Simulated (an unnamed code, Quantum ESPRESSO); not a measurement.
## ZnNi in the L10 ordering: electron–phonon coupling with Quantum ESPRESSO

Aim: mode couplings and λ of ZnNi in the L10 ordering by double-delta sums in Quantum ESPRESSO. The first relaxation steps of the session are not shown, so no cell shown is the starting entry, unless a step says so.

Method: DFT PBEsol, scalar-relativistic, plane waves, PAW, in the first sound run; inputs show where later runs differ, in the unnamed code and Quantum ESPRESSO 7.5.

The structure was built from a prototype and need not be the compound's stable phase.

## Step 1: The cell after earlier relaxation steps

Symmetry: P4/mmm, No. 123, tetragonal system. The conventional cell has a = 2.659 Å, b = 2.659 Å, c = 3.244 Å, α = 90.00°, β = 90.00°, γ = 90.00°. Ni has 8 Zn at 2.48 Å and 4 Ni at 2.66 Å nearest. Nearest to Zn lie 8 Ni at 2.48 Å and 4 Zn at 2.66 Å. Farther neighbours are not listed.

## Step 2: Relaxing tightly for phonons

Phonons are second derivatives about the minimum, so the remaining forces must be small: the thresholds are tightened. Earlier relaxation steps are not shown.

Contents of input.yaml:

```yaml
crystal:
  lattice:
    - [2.6586660678, 0.0, 0.0]
    - [0.0, 2.6586660678, 0.0]
    - [0.0, 0.0, 3.2443618035]
  atoms:
    - { symbol: Ni, position: [0.0, 0.0, 0.0] }
    - { symbol: Zn, position: [0.5, 0.5, 0.5] }
kpoints:
  mp_grid: { grid: [12, 12, 10] }
hamiltonian:
  xc: pbesol
scf:
  occupations: { method: methfessel_paxton, width: 0.2 }
output:
  forces: true
  stress: true
  eigenvalues: true
relax:
  adjacent_minimum: "off"
  f_tol: 0.001
  max_steps: 60
  cell: { stress_tol: 0.01 }
```

Run with:

```console
$ dft run input.yaml --threads 4 --pin off --max-ram 8192MiB --backend cpu --events-out ev --progress --plain --runs-dir out
```

Numbers of over 12 decimals in the logs are rounded to 6 here.

What it wrote:

```text
[the first part of the log is left out]
  E_xc         = -222.291656
  E_vxc        = -164.593881  (∫ρ·V_xc dr)
  E_paw        = -3385.199550  (= ΣΔE_a)
  E_vpaw       = -919.130556  (= ΣTr[D̂ρ^β])
  E_aug_tail   = 0.000166  (compensation charges beyond the density's cutoff)
  E_ewald      = -4238.958781
  E_core_change = 0.994644  (= ΣΔE_core)
  E_smearing   = 0.002586  (= −TS)
  E_closure    = -0.000000  (closes the sum)
  Σ components = -9086.427447   (vs F -9086.427447, Δ=0.00e0)
--- Forces (eV/Å), atoms counted from 1 ---
  atom   1  Ni     0.00000000     0.00000000     0.00000000
  atom   2  Zn    -0.00000000     0.00000000     0.00000000
  max |Σ_I F_I| component: 3.16e-30 eV/Å
--- Stress (GPa, compression-positive) ---
        0.000930       0.000000       0.000000
        0.000000       0.000930       0.000000
        0.000000       0.000000       0.000457
  P = ⅓ Tr σ = 0.0008 GPa (0.008 kbar)
--- Band table (eV; the first three rows and the last of 168) ---
  k-point 0: bands = ["-86.7757", "-47.3592", "-47.2931", "-47.2931", "5.3382", "8.0183", "8.1145", "8.9817", "8.9817", "9.1963", "13.3696", "13.5848", "14.9268", "14.9268", "15.2061", "18.8772", "25.1622", "25.9166", "25.9166"]
  k-point 1: bands = ["-86.7756", "-47.3597", "-47.2931", "-47.2931", "5.4852", "8.0318", "8.1432", "8.9816", "8.9816", "9.1992", "13.3549", "13.5115", "14.8785", "14.8785", "15.2020", "17.9796", "26.1517", "26.1517", "26.3564"]
  k-point 2: bands = ["-86.7756", "-47.3611", "-47.2930", "-47.2930", "5.9145", "8.0674", "8.2286", "8.9813", "8.9813", "9.2070", "13.1945", "13.3160", "14.7559", "14.7559", "15.1911", "16.4051", "26.8305", "26.8305", "28.8797"]
  k-point 167: bands = ["-86.7661", "-47.3537", "-47.3453", "-47.3453", "8.0650", "8.3682", "8.3682", "9.2656", "9.5405", "12.3554", "12.6100", "12.6100", "15.0167", "15.6280", "21.3468", "21.3831", "21.3831", "21.4203", "21.4203"]
--- Relaxed structure (3 steps of the walk, 3 accepted, 1 SCFs on fresh bases) ---
  F+E_penalty+E_count = -9086.42744708 eV   max|allowed force component| = 1.578e-30 eV/Å   (the final SCF, on the basis selected at the relaxed cell)
  cell:  # Å, volume = 22.9292 Å³
    - [2.658521, 0, 0.0]
    - [0, 2.658521, 0.0]
    - [0.0, 0.0, 3.244209]
  atoms:
    - { symbol: Ni, position: [0, 0, 0.0] }
    - { symbol: Zn, position: [0.5, 0.5, 0.5] }
```

Run time: 4.2 s. Hardware: 4 threads of Arm Neoverse V2, shared host; peak memory 0.39 GiB.

Little changed from the start: no atom moved by 0.005 Å and no cell edge by 0.1 %.

Numbers from this step:

| Item | Value |
| --- | --- |
| pressure | 7.72e-4 GPa |
| volume per atom | 11.46 Å³ |
| metallic on mesh | yes |
| gap on the k-mesh | 0 eV |

The largest force is now zero by symmetry and the largest stress component 9.3e-4 GPa.

## Step 3: Second program, ground state

ph.x needs a tightly converged ground state on the same k mesh; the cell is that of the step before.

This step: DFT PBEsol, scalar-relativistic, plane waves, GBRV ultrasoft pseudopotentials (Quantum ESPRESSO 7.5).

Contents of pw.in:

```
&control
   calculation = 'scf'
   prefix = 'x'
   outdir = './tmp'
   pseudo_dir = './pseudo'
   tprnfor = .true.
   tstress = .true.
/
&system
   ibrav = 6
   celldm(1) = 5.02387651
   celldm(3) = 1.22030608
   nat = 2
   ntyp = 2
   ecutwfc = 52.0
   ecutrho = 416.0
   occupations = 'smearing'
   smearing = 'fd'
   degauss = 0.00734986
   nbnd = 29
/
&electrons
   conv_thr = 1.0d-11
   mixing_beta = 0.5
/
ATOMIC_SPECIES
 Ni     58.6934  Ni.upf
 Zn     65.3800  Zn.upf
ATOMIC_POSITIONS crystal
 Ni     0.000000000   0.000000000   0.000000000
 Zn     0.500000000   0.500000000   0.500000000
K_POINTS automatic
 8 8 6 0 0 0
```

Run with:

```console
$ OMP_NUM_THREADS=1 mpirun -n 4 pw.x -nk 4 -in pw.in > pw.x.log
```

What it wrote:

```text
Program PWSCF v.7.5

     This program is part of the open-source Quantum ESPRESSO suite
     for quantum simulation of materials; please cite
         "P. Giannozzi et al., J. Phys.:Condens. Matter 21 395502 (2009);
         "P. Giannozzi et al., J. Phys.:Condens. Matter 29 465901 (2017);
         "P. Giannozzi et al., J. Chem. Phys. 152 154105 (2020);
     in publications or presentations arising from this work. More details at

     G-vector sticks info
     --------------------
     sticks:   dense  smooth     PW     G-vecs:    dense   smooth      PW
     Sum         845     421    137                22091     7897    1489

     Using Slab Decomposition

     bravais-lattice index     =            6
     lattice parameter (alat)  =       5.0239  a.u.
     unit-cell volume          =     154.7340 (a.u.)^3
     number of atoms/cell      =            2
     number of atomic types    =            2
     number of electrons       =        38.00
     number of Kohn-Sham states=           29
     kinetic-energy cutoff     =      52.0000  Ry
     charge density cutoff     =     416.0000  Ry
     scf convergence threshold =      1.0E-11
     mixing beta               =       0.5000
     number of iterations used =            8  plain     mixing
     Exchange-correlation= SLA  PW   PSX  PSC
                           (   1   4  10   8   0   0   0)

     celldm(1)=   5.023877  celldm(2)=   0.000000  celldm(3)=   1.220306
     celldm(4)=   0.000000  celldm(5)=   0.000000  celldm(6)=   0.000000

     crystal axes: (cart. coord. in units of alat)
               a(1) = (   1.000000   0.000000   0.000000 )
               a(2) = (   0.000000   1.000000   0.000000 )
               a(3) = (   0.000000   0.000000   1.220306 )

     reciprocal axes: (cart. coord. in units 2 pi/alat)
               b(1) = (  1.000000  0.000000  0.000000 )
               b(2) = (  0.000000  1.000000  0.000000 )
               b(3) = (  0.000000  0.000000  0.819467 )

     PseudoPot. # 1 for Ni read from file:
     ./pseudo/Ni.upf
     Pseudo is Ultrasoft + core correction, Zval = 18.0
     Using radial grid of  865 points,  6 beta functions with:
                l(1) =   0
                l(2) =   0
                l(3) =   1
                l(4) =   1
                l(5) =   2
                l(6) =   2
     Q(r) pseudized with 10 coefficients,  rinner =    0.980   0.980   0.980
                                                       0.980   0.980

     PseudoPot. # 2 for Zn read from file:
     ./pseudo/Zn.upf
     Pseudo is Ultrasoft, Zval = 20.0
     Using radial grid of  943 points,  6 beta functions with:
                l(1) =   0
                l(2) =   0
                l(3) =   1
                l(4) =   1
                l(5) =   2
                l(6) =   2
     Q(r) pseudized with  8 coefficients,  rinner =    1.100   1.100   1.100
                                                       1.100   1.100

     atomic species   valence    mass     pseudopotential
     Ni               18.00    58.69340     Ni( 1.00)
     Zn               20.00    65.38000     Zn( 1.00)

     16 Sym. Ops., with inversion, found

   Cartesian axes

     site n.     atom                  positions (alat units)
         1        Ni     tau(   1) = (   0.0000000   0.0000000   0.0000000  )
         2        Zn     tau(   2) = (   0.5000000   0.5000000   0.6101530  )

     number of k points=    60  Fermi-Dirac smearing, width (Ry)=  0.0073
                       cart. coord. in units 2pi/alat
        k(    1) = (   0.0000000   0.0000000   0.0000000), wk =   0.0052083
        k(    2) = (   0.0000000   0.0000000   0.1365778), wk =   0.0104167
        k(    3) = (   0.0000000   0.0000000   0.2731555), wk =   0.0104167
        k(    4) = (   0.0000000   0.0000000  -0.4097333), wk =   0.0052083
        k(    5) = (   0.0000000   0.1250000   0.0000000), wk =   0.0208333
        k(    6) = (   0.0000000   0.1250000   0.1365778), wk =   0.0416667
        k(    7) = (   0.0000000   0.1250000   0.2731555), wk =   0.0416667
        k(    8) = (   0.0000000   0.1250000  -0.4097333), wk =   0.0208333
        k(    9) = (   0.0000000   0.2500000   0.0000000), wk =   0.0208333
        k(   10) = (   0.0000000   0.2500000   0.1365778), wk =   0.0416667
        k(   11) = (   0.0000000   0.2500000   0.2731555), wk =   0.0416667
        k(   12) = (   0.0000000   0.2500000  -0.4097333), wk =   0.0208333
        k(   13) = (   0.0000000   0.3750000   0.0000000), wk =   0.0208333
        k(   14) = (   0.0000000   0.3750000   0.1365778), wk =   0.0416667
        k(   15) = (   0.0000000   0.3750000   0.2731555), wk =   0.0416667
        k(   16) = (   0.0000000   0.3750000  -0.4097333), wk =   0.0208333
[...]
k(   53) = (   0.3750000  -0.5000000   0.0000000), wk =   0.0208333
        k(   54) = (   0.3750000  -0.5000000   0.1365778), wk =   0.0416667
        k(   55) = (   0.3750000  -0.5000000   0.2731555), wk =   0.0416667
        k(   56) = (   0.3750000  -0.5000000  -0.4097333), wk =   0.0208333
        k(   57) = (  -0.5000000  -0.5000000   0.0000000), wk =   0.0052083
        k(   58) = (  -0.5000000  -0.5000000   0.1365778), wk =   0.0104167
        k(   59) = (  -0.5000000  -0.5000000   0.2731555), wk =   0.0104167
        k(   60) = (  -0.5000000  -0.5000000  -0.4097333), wk =   0.0052083

     Dense  grid:    22091 G-vectors     FFT dimensions: (  36,  36,  40)

     Smooth grid:     7897 G-vectors     FFT dimensions: (  24,  24,  30)

     Check: negative core charge=   -0.000010

     Initial potential from superposition of free atoms

     starting charge      35.9999, renormalised to      38.0000
     Starting wfcs are   26 randomized atomic wfcs +    3 random wfcs

     Self-consistent Calculation

     iteration #  1     ecut=    52.00 Ry     beta= 0.50
     Davidson diagonalization with overlap
     ethr =  1.00E-02,  avg # of iterations =  5.2

     total energy              =    -786.94407092 Ry
     estimated scf accuracy    <      32.50251340 Ry

     iteration #  2     ecut=    52.00 Ry     beta= 0.50
     Davidson diagonalization with overlap
     ethr =  1.00E-02,  avg # of iterations =  3.0

     total energy              =    -802.81321937 Ry
     estimated scf accuracy    <      21.18045867 Ry

     iteration #  3     ecut=    52.00 Ry     beta= 0.50
     Davidson diagonalization with overlap
     ethr =  1.00E-02,  avg # of iterations =  2.0

     total energy              =    -804.14473681 Ry
     estimated scf accuracy    <       7.88019445 Ry

[...]
35.8489  35.8489  36.3857  36.5723  38.3640

          k = 0.0000 0.0000-0.4097 (   974 PWs)   bands (ev):

  -108.3846 -85.3137 -62.6937 -62.6937 -62.6789 -45.9094 -45.8336 -45.8336
     9.0606   9.6781  10.4991  10.4991  10.7470  10.8975  11.4360  14.7121
    15.9528  15.9528  16.2683  16.6512  31.8826  31.8826  33.1409  33.1845
    33.1845  35.3579  35.5292  36.8919  41.7426

          k = 0.0000 0.1250 0.0000 (   965 PWs)   bands (ev):

  -108.3845 -85.3132 -62.6968 -62.6936 -62.6775 -45.9030 -45.8423 -45.8331
     7.1851   9.6030   9.7039  10.4308  10.5193  10.6661  14.9195  15.1249
    16.0835  16.4106  16.5655  21.1197  24.7790  26.8119  27.9487  33.3612
    37.3215  38.3121  39.2405  41.8578  42.6824

          k = 0.0000 0.1250 0.1366 (   979 PWs)   bands (ev):

  -108.3845 -85.3131 -62.6968 -62.6936 -62.6780 -45.9044 -45.8423 -45.8331
[...]
35.1189  37.5831  39.6194  39.8092  42.7574

          k = 0.0000 0.1250 0.2732 (   980 PWs)   bands (ev):

[...]
35.1401  36.2008  37.3041  38.5802  41.7971

          k = 0.0000 0.1250-0.4097 (   992 PWs)   bands (ev):

[...]
34.3189  36.1653  38.2451  39.8452  42.2626

          k = 0.0000 0.2500 0.0000 (   980 PWs)   bands (ev):

[...]
34.7369  35.6129  41.3736  41.4430  42.7040

          k = 0.0000 0.2500 0.1366 (   975 PWs)   bands (ev):

[...]
34.2085  39.3524  39.8955  40.7370  41.8696

          k = 0.0000 0.2500 0.2732 (   983 PWs)   bands (ev):

[...]
36.1439  37.1692  37.4829  42.9164  43.2609

          k = 0.0000 0.2500-0.4097 (   992 PWs)   bands (ev):

[...]
34.9288  36.3391  41.6475  41.8641  43.8622

          k = 0.0000 0.3750 0.0000 (   978 PWs)   bands (ev):

[...]
32.4274  34.9310  37.8196  38.5742  44.8024

          k = 0.0000 0.3750 0.1366 (   982 PWs)   bands (ev):

[...]
35.0344  36.4835  38.0692  38.2834  42.6021

          k = 0.0000 0.3750 0.2732 (   989 PWs)   bands (ev):

[...]
37.2303  37.3301  37.9604  40.4601  41.1738

          k = 0.0000 0.3750-0.4097 (   982 PWs)   bands (ev):

[...]
36.4991  36.6373  41.1153  41.9659  42.6708

          k = 0.0000-0.5000 0.0000 (   984 PWs)   bands (ev):

[...]
k = 0.0000-0.5000 0.1366 (   984 PWs)   bands (ev):

[...]
k = 0.0000-0.5000 0.2732 (   994 PWs)   bands (ev):

[...]
k = 0.0000-0.5000-0.4097 (   984 PWs)   bands (ev):

[...]
k = 0.1250 0.1250 0.0000 (   972 PWs)   bands (ev):

[...]
k = 0.1250 0.1250 0.1366 (   976 PWs)   bands (ev):

[...]
k = 0.1250 0.1250 0.2732 (   983 PWs)   bands (ev):

[...]
k = 0.1250 0.1250-0.4097 (   986 PWs)   bands (ev):

[...]
k = 0.1250 0.2500 0.0000 (   970 PWs)   bands (ev):

[...]
k = 0.1250 0.2500-0.4097 (   984 PWs)   bands (ev):

[...]
k = 0.1250 0.3750-0.4097 (   982 PWs)   bands (ev):

[...]
k = 0.1250-0.5000 0.0000 (   984 PWs)   bands (ev):

[...]
k = 0.1250-0.5000 0.1366 (   986 PWs)   bands (ev):

[...]
k = 0.1250-0.5000 0.2732 (   978 PWs)   bands (ev):

[...]
k = 0.1250-0.5000-0.4097 (   984 PWs)   bands (ev):

[...]
k = 0.2500 0.2500 0.1366 (   975 PWs)   bands (ev):

[...]
k = 0.2500 0.2500 0.2732 (   983 PWs)   bands (ev):

[...]
k = 0.2500 0.2500-0.4097 (   982 PWs)   bands (ev):

[...]
k = 0.2500 0.3750 0.0000 (   980 PWs)   bands (ev):

[...]
k = 0.2500 0.3750 0.1366 (   980 PWs)   bands (ev):

[...]
k = 0.2500 0.3750 0.2732 (   976 PWs)   bands (ev):

[...]
k = 0.2500 0.3750-0.4097 (   968 PWs)   bands (ev):

[...]
k = 0.2500-0.5000 0.0000 (   970 PWs)   bands (ev):

[...]
k = 0.2500-0.5000 0.1366 (   982 PWs)   bands (ev):

[...]
k = 0.2500-0.5000 0.2732 (   978 PWs)   bands (ev):

[...]
k = 0.2500-0.5000-0.4097 (   972 PWs)   bands (ev):

[...]
k = 0.3750 0.3750 0.0000 (   984 PWs)   bands (ev):

[...]
k = 0.3750 0.3750 0.1366 (   981 PWs)   bands (ev):

[...]
k = 0.3750 0.3750 0.2732 (   983 PWs)   bands (ev):

[...]
k = 0.3750 0.3750-0.4097 (   982 PWs)   bands (ev):

[...]
k = 0.3750-0.5000 0.0000 (   978 PWs)   bands (ev):

[...]
31.2205  31.2901  36.7047  37.3011  38.5465

          k = 0.3750-0.5000 0.1366 (   974 PWs)   bands (ev):

[...]
31.0797  32.3802  37.3601  37.9778  41.9612

          k = 0.3750-0.5000 0.2732 (   980 PWs)   bands (ev):

[...]
28.6121  29.8882  41.9095  42.5197  47.2145

          k = 0.3750-0.5000-0.4097 (   976 PWs)   bands (ev):

[...]
26.9666  28.2479  46.6509  47.6339  48.6969

          k =-0.5000-0.5000 0.0000 (  1024 PWs)   bands (ev):

[...]
31.4378  32.4269  35.6115  35.6115  37.4254

          k =-0.5000-0.5000 0.1366 (   988 PWs)   bands (ev):

[...]
9.3732   9.9112   9.9112  10.1916  11.0548  13.9781  15.0994  15.0994
    16.0242  17.1229  18.2394  18.2394  22.4325  23.0000  28.2698  29.0863
    29.0863  30.4978  38.5106  38.5106  40.0721

          k =-0.5000-0.5000 0.2732 (   980 PWs)   bands (ev):

  -108.3818 -85.3044 -62.7125 -62.7125 -62.6754 -45.8972 -45.8859 -45.8859
     9.5142   9.8951   9.8951  10.5646  11.0560  13.9020  14.3620  14.3620
    16.3317  17.1256  20.3588  20.3588  22.6213  23.2636  25.8535  25.8535
    25.8908  27.7915  43.3952  43.3952  45.2264

          k =-0.5000-0.5000-0.4097 (   992 PWs)   bands (ev):

  -108.3818 -85.3044 -62.7125 -62.7125 -62.6758 -45.8985 -45.8859 -45.8859
     9.5846   9.8870   9.8870  10.7730  11.0567  13.8500  14.1083  14.1083
    16.5086  17.1270  22.8375  22.9072  22.9072  22.9170  22.9170  23.5317
    24.8140  26.5385  48.8047  48.8047  49.4451

     the Fermi energy is    17.3310 ev

!    total energy              =    -804.37140056 Ry
     estimated scf accuracy    <          5.3E-13 Ry
     smearing contrib. (-TS)   =      -0.00125133 Ry
     internal energy E=F+TS    =    -804.37014923 Ry

     The total energy is F=E-TS. E is the sum of the following terms:
     one-electron contribution =    -517.99372814 Ry
     hartree contribution      =     280.75334603 Ry
     xc contribution           =     -77.05479505 Ry
     ewald contribution        =    -490.07497206 Ry

     convergence has been achieved in  15 iterations

     Forces acting on atoms (cartesian axes, Ry/au):

     atom    1 type  1   force =     0.00000000    0.00000000    0.00000000
     atom    2 type  2   force =     0.00000000    0.00000000    0.00000000

     Total force =     0.000000     Total SCF correction =     0.000000

     Computing stress (Cartesian axis) and pressure

          total   stress  (Ry/bohr**3)                   (kbar)     P=       -2.04
  -0.00001074   0.00000000   0.00000000           -1.58        0.00        0.00
   0.00000000  -0.00001074   0.00000000            0.00       -1.58        0.00
   0.00000000   0.00000000  -0.00002016            0.00        0.00       -2.97

     Writing all to output data dir ./tmp/x.save/ :
     XML data file, charge density, pseudopotentials, collected wavefunctions

   JOB DONE.
```

This step gave:

```yaml
pressure: -0.2043 GPa
```

With these potentials, mesh and smearing the cell is at -0.20 GPa.

(Continued in part 2 of 4.)

[Logs are printed without paths, hosts, clocks, repeated set-up lines and the standing remarks that a program may print on its own settings, such as how far it seeks lower states.]

[Hosts, paths, dates, database ids (printed as entryN), source tags and the programs' standing remarks are cut or masked in the printed files.]
